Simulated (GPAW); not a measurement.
Records of electronic-structure calculations.

## WGe2N4 monolayer in an electric field

The cell holds 7 atoms: 4 N, 2 Ge and 1 W. Cell: a = 2.983 Å, b = 2.983 Å, c = 25.595 Å, α = 90.0°, β = 90.0°, γ = 120.0°. Vacuum lies along c.

```
method                                                                              : GPAW, PAW setups; slab in vacuum (and 2 further levels or steps)
program                                                                             : GPAW 26.7.0
settings of one run                                                                 : mode pw, cutoff 500 eV, PBE, k mesh (12, 12), fermi-dirac smearing, smearing width 0.05 eV, nbands 200, dipole on, probe 6.8 Å, vac 9 Å
cost                                                                                : 9 runs, 56 min in all on 1 thread of Arm Neoverse V1, shared host (the runs of this entry)
notes                                                                               : The layer’s cell and atoms come from the relaxation; spin-orbit coupling and temperature are left out.
work function, upper and lower face (Fermi level placed in the gap by the smearing) : 4.726 and 4.706 eV
ionisation energy from the upper face (highest filled level on the mesh)            : 5.62 eV
electron affinity from the upper face (lowest empty Kohn-Sham level on the mesh)    : 3.89 eV
dipole along the normal                                                             : 7.7e-4 e Å, near the numerical noise
induced dipole per field                                                            : 0.359 e Å per V/Å
out-of-plane polarisability per area, α/(ε0 A)                                      : 8.43 Å
```

The field induces 0.359 e Å per V/Å, a polarisable thickness α/(ε0 A) of 8.43 Å beside 7.59 Å between the outermost nuclei. A perfect conductor would give the distance between its two image planes; a dielectric of thickness t gives t(1 - 1/ε). The levels nearest the Fermi level on the mesh lie 1.73 eV apart, so the slab is gapped there: the smearing puts the Fermi level inside the gap, and from either face the ionisation energy is the work function plus 0.89 eV. Both are Kohn-Sham levels on the mesh, and semilocal gaps are too small, so the affinity tends to come out too large and the ionisation energy too small.

[Logs are printed without paths, hosts, clocks, repeated set-up lines and the standing remarks that a program may print on its own settings, such as how far it seeks lower states.]

[Hosts, paths, dates, database ids (printed as entryN), source tags and the programs' standing remarks are cut or masked in the printed files.]
